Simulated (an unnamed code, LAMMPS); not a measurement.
# Rapidly quenched Mg69Si31 (at. %) (114 atoms): cost and accuracy of settings, part 2 of 2

Aim: see how far forces, energy and pressure of rapidly quenched Mg69Si31 (at. %) (114 atoms) move when the settings change, and what each change costs. A setting counts as converged where the r.m.s. difference of forces stays under 1 % of the r.m.s. force.

unnamed code; Kohn-Sham DFT, PBE, PAW (set soft_2), plane waves.

The cell: 79 Mg and 35 Si. The quench rate of 6 K/ps far exceeds what a furnace or splat quench reaches. The network of bonds at the start is that of the classical potential that made the cell. Only the Γ point is sampled, in a cell whose shortest periodic width is 14 Å.

So far. Step 4 (Accuracy high): Forces differ from the reference by 0.005 meV/Å r.m.s., 0.0014 % of their size, well within a tolerance of 1 %.

## 5. Cutoff 500 eV

A higher cutoff tests whether the basis of the reference is converged. It goes from 420 to 500 eV.

Input file input.yaml:

```yaml
crystal:
  lattice:
    - [13.59706, 0.0, 0.0]
    - [0.0, 13.59706, 0.0]
    - [0.0, 0.0, 13.59706]
  atoms:
    [... the 114 atom lines of step 3 ...]
kpoints:
  mp_grid: { grid: [1, 1, 1] }
hamiltonian:
  xc: pbe
scf:
  occupations: { method: gaussian, width: 0.025 }
output:
  forces: true
  stress: true
  populations: true
  dos:
    method: { smearing: { sigma: 0.1 } }
    de: 0.1
    projected: { site_lists: { Mg: [Mg], Si: [Si] } }
  eigenvalues: true
basis:
  ecutwfc: "500 eV"
```

Started as:

```
$ dft run input.yaml --threads 4 --pin off --max-ram 8192MiB --backend cpu --events-out ev --progress --plain --runs-dir out
```

Numbers of over 12 decimals in the logs are rounded to 6 here.

Output:

```text
[...]
Crystal: 114 atoms, lattice volume = 2513.825 Å³
Basis set: ecut = 500 eV, 63989 PW (Γ), exchange–correlation on 200×200×200 points (8 copies of the dense FFT grid, shifted against one another)
Bands: 579, of which v1, the nominal top of the filled ones, is band 465 counted from 1 (464 counted from 0)
Symmetry: 1 space group operations
[...]
k-points: 1
[...]
SCF iter   1: F=—  HF=-174214.073213 eV  |F-HF|=—  |Δ(HF+E_count)|=         —  Δρ=3.28e-3  dr2=1.44e0  ethr=1.77e-3  ⟨swp⟩=6.0  Hψ=2140  notcnv=0  defer=61
[...]
SCF iter   8: F=—  HF=-174213.869374 eV  |F-HF|=—  |Δ(HF+E_count)|=   2.71e-7  Δρ=2.43e-6  dr2=3.78e-7  ethr=4.98e-10  ⟨swp⟩=2.0  Hψ=943  notcnv=0  defer=102
SCF iter   9: F=-174213.869374 eV  HF=-174213.869374 eV  |F-HF|=2.95e-8  |Δ(HF+E_count)|=   3.38e-8  Δρ=9.58e-7  dr2=5.63e-8  ethr=1.08e-11  ⟨swp⟩=13.0  Hψ=3074  notcnv=0
SCF 1 converged in 9 iterations: F = -174213.869374 eV  dr2 = 5.63e-8
[...]
SCF converged after 9 iterations
Free energy (F): -174213.869374 eV
[...]
Internal energy: -174213.844653 eV  (E = F + TS)
E sigma→0 (E₀):  -174213.857014 eV
Entropy (-TS):   -0.024721 eV (-0.217 meV/atom)
Fermi energy:    5.810497 eV
[...]
Σ components = -174213.869374   (vs F -174213.869374, Δ=0.00e0)
--- Forces (eV/Å), atoms counted from 1 ---
  atom   1  Mg     0.09632299    -0.11732253     0.69586353
  atom   2  Mg     0.19080682     0.48416889    -0.03315164
  atom   3  Mg    -0.35708870     0.07880363    -0.27491055
  atom   4  Mg     0.57151471     0.32370604     0.15138307
[...]
atom 114  Si     0.07347695     0.30821994     0.06609511
  max |Σ_I F_I| component: 3.80e-5 eV/Å
--- Stress (GPa, compression-positive) ---
       -1.484500       0.233737      -0.158707
        0.233737      -2.085884      -0.153534
       -0.158707      -0.153534      -1.546982
  P = ⅓ Tr σ = -1.7058 GPa (-17.058 kbar)
--- Band table (eV) ---
[...]
--- Löwdin populations: 114 sites ---
  site symbol       q [e]
     0     Mg      8.9603
     1     Mg      8.9094
     2     Mg      8.9752
[...]
113     Si      5.4801
  spilling = 0.024933 (of n_electrons = 930.000000)
```

Elapsed: 2.6 min, on 4 threads of Arm Neoverse N1, shared host; peak memory 4.5 GiB; 8.8 min of CPU time.

Forces differ from the reference by 0.036 meV/Å r.m.s., 0.010 % of their size, well within a tolerance of 1 %; the energy by -0.16 meV/atom.

## 6. Dispersion D3(BJ)

Semilocal functionals miss long-range dispersion, so a term for it is added. Such a term doesn't depend on the density, so the levels stay.

This step: Kohn-Sham DFT, PBE+D3(BJ), PAW (set soft_2), plane waves (unnamed code).

input.yaml, the sections that differ from step 5:

```yaml
hamiltonian:
  xc: pbe
  dispersion: d3bj
output:
  forces: true
  stress: true
  populations: true
  dos:
    method: { smearing: { sigma: 0.08 } }
    de: 0.1
    projected: { site_lists: { Mg: [Mg], Si: [Si] } }
  eigenvalues: true
# crystal, kpoints, scf: as in step 5
# basis: removed
```

Output:

```text
[...]
Crystal: 114 atoms, lattice volume = 2513.825 Å³
Basis set: ecut = 420 eV, 49173 PW (Γ), exchange–correlation on 192×192×192 points (8 copies of the dense FFT grid, shifted against one another)
Bands: 579, of which v1, the nominal top of the filled ones, is band 465 counted from 1 (464 counted from 0)
Symmetry: 1 space group operations
[...]
k-points: 1
[...]
SCF iter   1: F=—  HF=-174247.038695 eV  |F-HF|=—  |Δ(HF+E_count)|=         —  Δρ=3.27e-3  dr2=1.44e0  ethr=1.77e-3  ⟨swp⟩=6.0  Hψ=2140  notcnv=0  defer=60
[...]
SCF iter   8: F=—  HF=-174246.836094 eV  |F-HF|=—  |Δ(HF+E_count)|=   2.62e-7  Δρ=2.45e-6  dr2=3.78e-7  ethr=5.08e-10  ⟨swp⟩=2.0  Hψ=898  notcnv=0  defer=102
SCF iter   9: F=-174246.836094 eV  HF=-174246.836094 eV  |F-HF|=2.83e-8  |Δ(HF+E_count)|=   3.33e-8  Δρ=9.45e-7  dr2=5.55e-8  ethr=1.08e-11  ⟨swp⟩=13.0  Hψ=2981  notcnv=0
SCF 1 converged in 9 iterations: F = -174246.836094 eV  dr2 = 5.55e-8
[...]
SCF converged after 9 iterations
Free energy (F): -174246.836094 eV
[...]
Internal energy: -174246.811374 eV  (E = F + TS)
E sigma→0 (E₀):  -174246.823734 eV
Entropy (-TS):   -0.024721 eV (-0.217 meV/atom)
Fermi energy:    5.810575 eV
[...]
Σ components = -174246.836094   (vs F -174246.836094, Δ=0.00e0)
--- Forces (eV/Å), atoms counted from 1 ---
  atom   1  Mg     0.08866593    -0.10975650     0.69777324
  atom   2  Mg     0.18962259     0.47710799    -0.02488176
  atom   3  Mg    -0.35150871     0.07282954    -0.26833405
  atom   4  Mg     0.57230968     0.32333110     0.15424207
[...]
atom 114  Si     0.07255170     0.31149505     0.06851933
  max |Σ_I F_I| component: 3.37e-5 eV/Å
--- Stress (GPa, compression-positive) ---
       -3.613921       0.235331      -0.160030
        0.235331      -4.218550      -0.152794
       -0.160030      -0.152794      -3.679733
  P = ⅓ Tr σ = -3.8374 GPa (-38.374 kbar)
--- Band table (eV) ---
[...]
--- Löwdin populations: 114 sites ---
  site symbol       q [e]
     0     Mg      8.9603
     1     Mg      8.9094
     2     Mg      8.9752
[...]
113     Si      5.4801
  spilling = 0.024934 (of n_electrons = 930.000000)
```

It took 2.2 min on 4 threads; peak memory 3.6 GiB; 7.5 min of CPU time.

Forces differ from the reference by 5.1 meV/Å r.m.s., 1.4 % of their size; the pressure by -2.1 GPa.

## 7. Cutoff 300 eV

A lower cutoff means fewer plane waves; the question is what that does to the forces. It goes from 420 to 300 eV.

This step: Kohn-Sham DFT, PBE, PAW (set soft_2), plane waves (unnamed code).

input.yaml: that of step 6 with these lines changed.

```diff
@@ -11,3 +11,2 @@
   xc: pbe
-  dispersion: d3bj
 scf:
@@ -17,3 +16,3 @@
   stress: true
-  populations: true
+  populations: intrinsic
   dos:
@@ -23 +22,3 @@
   eigenvalues: true
+basis:
+  ecutwfc: "300 eV"
```

Output:

```text
Warning: basis.ecutwfc = 300 eV is below the records' recommended 420 eV, and the density's cutoff is lower with it unless basis.ecutrho_ratio is high enough to keep the records' density cutoff: compare with a run at a higher cutoff
[...]
Crystal: 114 atoms, lattice volume = 2513.825 Å³
Basis set: ecut = 300 eV, 29423 PW (Γ), exchange–correlation on 160×160×160 points (8 copies of the dense FFT grid, shifted against one another)
Bands: 579, of which v1, the nominal top of the filled ones, is band 465 counted from 1 (464 counted from 0)
Symmetry: 1 space group operations
[...]
k-points: 1
[...]
SCF iter   1: F=—  HF=-174211.941607 eV  |F-HF|=—  |Δ(HF+E_count)|=         —  Δρ=3.46e-3  dr2=1.44e0  ethr=1.77e-3  ⟨swp⟩=6.0  Hψ=2431  notcnv=0  defer=60
[...]
SCF iter   9: F=-174211.723866 eV  HF=-174211.723866 eV  |F-HF|=3.91e-8  |Δ(HF+E_count)|=   5.09e-8  Δρ=1.07e-6  dr2=7.88e-8  ethr=1.08e-11  ⟨swp⟩=12.0  Hψ=3055  notcnv=0
SCF 1 converged in 9 iterations: F = -174211.723866 eV  dr2 = 7.88e-8
[...]
SCF converged after 9 iterations
Free energy (F): -174211.723866 eV
[...]
Internal energy: -174211.699115 eV  (E = F + TS)
E sigma→0 (E₀):  -174211.711490 eV
Entropy (-TS):   -0.024750 eV (-0.217 meV/atom)
Fermi energy:    5.812869 eV
[...]
--- Forces (eV/Å), atoms counted from 1 ---
  atom   1  Mg     0.09464335    -0.11751038     0.69549646
  atom   2  Mg     0.19111588     0.48349742    -0.03340843
  atom   3  Mg    -0.35749995     0.07806056    -0.27393331
  atom   4  Mg     0.57506833     0.32391637     0.15204100
  atom   5  Mg     0.33643827    -0.01400707    -0.74806174
  atom   6  Mg     0.37592843    -0.53917039     0.61837289
  atom   7  Mg    -0.35597791    -0.81875924     0.00365352
  atom   8  Mg    -0.11077539     0.20000216     0.04165807
  atom   9  Mg     0.48310280     0.23016110    -0.06237108
  atom  10  Mg    -0.33041732     0.04798190     0.26847127
  atom  11  Mg     0.08949927    -0.02509053    -0.09294152
  atom  12  Mg     0.02550143     0.04558025     0.02372379
  atom  13  Mg     0.10393681    -0.75667867    -0.13366647
  atom  14  Mg     0.03932745    -0.10783789     0.42885843
[...]
atom 113  Si    -0.35367699     0.23712484     0.32516077
  atom 114  Si     0.07453186     0.30856716     0.06444269
  max |Σ_I F_I| component: 5.29e-5 eV/Å
--- Stress (GPa, compression-positive) ---
       -1.459795       0.232514      -0.160112
        0.232514      -2.060991      -0.152992
       -0.160112      -0.152992      -1.524568
  P = ⅓ Tr σ = -1.6818 GPa (-16.818 kbar)
--- Band table (eV) ---
[...]
--- intrinsic populations: 114 sites ---
  site symbol       q [e]
     0     Mg      9.0521
     1     Mg      8.9911
     2     Mg      9.0566
[...]
113     Si      5.8929
  spilling = -0.000000 (of n_electrons = 930.000000)
```

Elapsed: 87 s, on 4 threads; peak memory 2.3 GiB; 4.6 min of CPU time.

The program notes that the cutoff lies under the one recommended for these potentials.

Forces differ from the reference by 1.7 meV/Å r.m.s., 0.47 % of their size, within a tolerance of 1 %; the energy by +19 meV/atom and the pressure by +0.023 GPa. The setting is coarser than the default on purpose.

## 8. All settings compared

Each row is set against the plane-wave reference (Kohn-Sham DFT, PBE, PAW (set soft_2), plane waves; r.m.s. force component 0.356 eV/Å). Energies are set beside the reference only for runs with its functional, potentials and electron count. The program adds a Pulay correction for the finite basis to its stress, so pressure follows the cutoff otherwise than in a code without one. Times are for 4 threads of Arm Neoverse N1, shared host. The reference's time includes ELF and grids, which some other runs skip.

```tsv
run	Δ force, r.m.s. (meV/Å)	share of r.m.s. force (%)	Δ energy (meV/atom)	Δ pressure (GPa)	cycles	time	host memory (GiB)
reference	-	-	-	-	9	2.4 min	3.6
accuracy high	0.005	0.0014	0	0	11	2.5 min	3.8
cutoff 500 eV	0.036	0.0102	-0.162	-0.0012	9	2.6 min	4.5
dispersion D3(BJ)	5.14	1.44	-	-2.13	9	2.2 min	3.6
cutoff 300 eV	1.67	0.467	18.7	0.0228	9	87 s	2.3
```

## 9. What the reference run shows

With the settings judged, the reference run is read for its physics.

Length of the force by element:

```tsv
element	coordination	atoms	mean length of the force (eV/Å)	spread	least	most
Mg	all	79	0.498	0.264	0.0586	1.47
Si	all	35	0.662	0.291	0.253	1.45
```

Density of states as counts of states in windows of 1 eV (from the Fermi level), total and the larger projections:

```tsv
from (eV)	to (eV)	total	Si p	Mg s	Si s
-18	-10	0.0	0.0	0.0	0.0
-10	-9	5.5	0.3	1.8	3.4
-9	-8	22.4	1.4	6.4	14.5
-8	-7	24.8	1.9	4.6	18.0
-7	-6	17.2	2.2	2.0	12.7
-6	-5	3.7	1.3	1.9	0.4
-5	-4	37.0	18.0	15.1	3.2
-4	-3	43.0	24.0	14.8	2.7
-3	-2	38.6	24.2	9.1	2.6
-2	-1	53.5	34.3	10.0	2.9
-1	0	50.6	24.4	12.9	2.5
0	1	50.2	17.0	15.1	1.8
1	2	53.5	14.5	14.1	1.4
2	3	59.8	11.2	12.5	1.1
```

The stored curve holds about 296 of the 930 electrons; the rest, give or take the few that broadening carries across the Fermi level, lie in deeper levels below its range.

The levels nearest the highest filled one (over half full), pooled over k-points and spins:

```tsv
level less the highest filled one (eV)	occupation
-0.178	2
-0.139	2
-0.113	2
-0.0685	2
-0.0384	1.99
0	1.43
0.0198	0.576
0.0597	0.005
0.0951	0
0.175	0
0.195	0
0.249	0
```

Electrostatic potential energy in the ac plane at fractional y = 0.307, with atoms of Mg and Si within 0.2 Å of it. With pseudopotentials it is smooth inside the atoms' cores, unlike the true potential.

Ten even steps from '0' (-50 eV) to '9' (9 eV), each cell a mean:
```
98401589999988999999999999999999999999
99877899999999998889999999999999988889
99999999999999987678999999999999873248
99999999988899987789999999999999862147
99999998731378999999999999999999987789
99999998600168999999999999998889999999
99999999865689999999999999974247999999
99999899999999889999999999860005899999
99874468999987668999999999985458998889
89830027999986457999999999999999974236
89863368999998788999999999999999961004
99998899999999999999989999999999985447
99999999999999999999888999999999999999
99999999989988889999999988889999988999
99988999999987789999999975578998635799
99999999999998899999999986679997302689
99999987557899999888899999999998767899
88899973003799998512589999999999999999
21278985225899997300489999888899999987
10168998888999998766899999888899999986
76789999999999999999999999999999999998
99999999998744689999999999999999999999
99877899998300279999989999999999999999
98511589998633689999999999999999999999
```
Columns run along a (13.6 Å; values clipped at the 3rd and 97th percentile), rows up along c (13.6 Å). Atoms in or near the plane, at fractional coordinates: Mg at (0.13, 0.59), Mg at (0.49, 0.23), Mg at (0.34, 0.05), Mg at (0.77, 0.68), Mg at (0.23, 0.25), Mg at (0.27, 0.78), Mg at (0.03, 0.20), Si at (0.93, 0.56).

Valence density in the ac plane at fractional y = 0.307, with atoms of Mg and Si within 0.2 Å of it. It is the smooth field of the valence electrons, not physical close to the nuclei.

Ten steps, logarithmic in the rise over the least value, from '0' (0 e/Å³) to '9' (22 e/Å³), each cell a mean:
```
00487300000000001110000000000000000000
00111000000000011111000000000000000000
00000000000000111111000000000000025641
00000000001000111111000000000000026751
00010000268620011111000000000000001110
00000000289830000000000000000000000000
00000000023200000000000000015751000000
00000000000000000000000000028983000000
00025530000001321000000000004541111111
11159961000001431000000000000000121111
11126630000000110000000000000000111012
10000000000000000000000000000000111111
00000001111100000000000000000000011111
01111111111111000000000111110000000000
01111111111111100000000112111100354100
00111110111000000000000111211101576200
00000002441000000010000011111000122000
01000016995100001477300000000000000000
68620004773000001598510000000000000001
79720000000000000133100000011000000002
23200000000000000000000000000000000000
00000000000255200000000000000000000000
00011000000599610000000000000000000000
00477300000366300000000000000000000000
```
Columns run along a (13.6 Å), rows up along c (13.6 Å). Atoms in or near the plane, at fractional coordinates: Mg at (0.13, 0.59), Mg at (0.49, 0.23), Mg at (0.34, 0.05), Mg at (0.77, 0.68), Mg at (0.23, 0.25), Mg at (0.27, 0.78), Mg at (0.03, 0.20), Si at (0.93, 0.56).

Within 0.4 eV of the Fermi level the largest share is Si p (55 % of the projected weight).

## 10. Local order

Bonds and neighbours are counted at the geometry of the runs.

Density 1.92 g/cm³, 22.05 Å³ an atom.

g(r), total and by pair (bins of 0.2 Å):

```tsv
r (Å)	total	Mg-Mg	Mg-Si	Si-Si
2.40	0.03	0.00	0.06	0.00
2.60	0.55	0.00	1.25	0.24
2.80	2.25	0.81	4.10	1.23
3.00	3.37	2.53	4.83	1.12
3.20	1.97	2.62	1.54	0.64
3.40	0.93	1.62	0.26	0.43
3.60	0.69	0.95	0.42	0.63
3.80	0.51	0.69	0.35	0.34
4.00	0.58	0.52	0.47	1.33
4.20	0.64	0.67	0.58	0.74
4.40	0.65	0.56	0.58	1.44
4.60	0.89	0.95	0.73	1.24
4.80	1.03	1.17	0.67	2.00
5.00	1.09	1.22	0.95	1.04
5.20	1.07	1.10	1.03	1.15
5.40	1.21	1.35	1.09	1.01
5.60	1.26	1.14	1.31	1.67
5.80	1.13	0.99	1.31	0.93
6.00	1.12	0.98	1.33	0.87
6.20	0.97	0.93	1.09	0.60
6.40	0.89	0.92	0.92	0.56
6.60	0.82	0.75	0.92	0.74
```

Bonds by pair of elements; cutoffs follow the first minimum of g(r), held within bounds set by covalent radii, and pairs that aren't listed don't count as bonded (cutoffs were set anew for this text, so counts can differ from the run's own analysis):

```tsv
pair A-B	cutoff (Å)	bonds	mean length (Å)	spread (Å)	shortest (Å)	B about A	A about B
Mg-Si	3.35	283	2.94	0.168	2.46	3.58	8.09
Si-Si	3.02	11	2.85	0.1	2.62	0.629	0.629
Mg-Mg	3.67	267	3.21	0.221	2.73	6.76	6.76
```

The cutoff for Mg-Mg falls short of the minimum of g(r), so counts run low and odd coordinations can be artefacts.

How many atoms have how many bonded neighbours:

```tsv
element	mean	7	8	9	10	11	12	13
Mg	10.3	0	5	14	24	22	13	1
Si	8.71	4	6	21	4	0	0	0
```

Bond length by coordination (bonds to H left out):

```tsv
element	coordination	atoms	mean bond length (Å)
Mg	8	5	3.13
Mg	9	14	3.06
Mg	10	24	3.07
Mg	11	22	3.13
Mg	12	13	3.18
Mg	13	1	3.23
Si	7	4	2.83
Si	8	6	2.87
Si	9	21	2.95
Si	10	4	2.98
```

First main peaks of g(r), for some of the pairs, lie near 3.2 Å (Mg-Mg), 2.9 Å (Mg-Si) and 2.9 Å (Si-Si).

A closer look about Mg78, which bears the longest force: 13 atoms, nearest first, numbered in the order of the input, with positions taken from that point.

```tsv
atom	x	y	z	distance (Å)	bonds	Fx	Fy	Fz (eV/Å)
Mg78	0.00	0.00	0.00	0.00	10	0.78	1.22	0.25
Si104	-0.93	-2.11	-0.88	2.46	7	-0.35	-0.58	-0.94
Si95	-0.65	1.88	1.89	2.74	9	-0.11	-0.25	0.00
Mg30	0.78	-0.67	2.80	2.99	10	-0.40	0.71	0.19
Mg26	1.50	-0.98	-2.41	3.01	12	-0.11	-0.06	-0.21
Mg23	-2.09	-1.19	1.85	3.04	12	-0.27	0.26	-0.20
Mg18	-2.94	1.15	-0.20	3.16	11	-0.06	0.11	0.35
Mg17	1.88	2.40	-1.21	3.28	9	-0.15	-0.14	0.53
Mg76	2.31	-2.20	0.75	3.28	12	0.05	-0.49	-0.24
Mg4	-1.14	1.22	-3.00	3.43	11	0.57	0.32	0.15
Mg34	3.03	0.92	1.63	3.56	11	-0.09	0.46	-0.33
Si82	3.48	0.01	-0.84	3.58	8	0.18	-0.19	-0.43
Mg64	-0.65	3.69	-0.43	3.77	11	0.03	-0.19	-0.05
```

The column of bonds counts only the pairs Mg-Si within 3.35 Å, Si-Si within 3.02 Å, Mg-Mg within 3.67 Å; other neighbours, such as metal atoms beside each other in a compound, aren't counted, and periodic images can show an atom twice.

## 11. Outcome

```
free energy per atom        : -1528.1917 eV/atom
pressure                    : -1.705 GPa
r.m.s. force component      : 0.3563 eV/Å
wall time of the 5 DFT runs : 11 min
```

Tightening the reference moves its forces by 0.010 % with a cutoff of 500 eV and 0.0014 % with the preset high at the same cutoff, within the tolerance. No finished run tests a denser k-mesh on its own, so convergence there is open, and in a cell without a clear gap sampling can be the largest error. Of the other numerical variants, cutoff 300 eV (0.47 %) stays within 1 % of the reference. The change to dispersion D3(BJ) moves the forces by 5.1 meV/Å r.m.s. (1.4 %).

2 levels are partly filled, by over 2 % (at Γ alone): no clear gap opens at this level. Levels of broken or missing bonds inside a gap of the host would look the same.

Caveats: The force components of 0.36 eV/Å r.m.s. come partly from thermal motion and partly from the difference between the classical potential and DFT. The pressure of -1.7 GPa is that of one thermal frame, in which the classical model's bond lengths enter as well as the volume, without the kinetic term.

[Logs are printed without paths, hosts, clocks, repeated set-up lines and the standing remarks that a program may print on its own settings, such as how far it seeks lower states.]

[Hosts, paths, dates, database ids (printed as entryN), source tags and the programs' standing remarks are cut or masked in the printed files.]
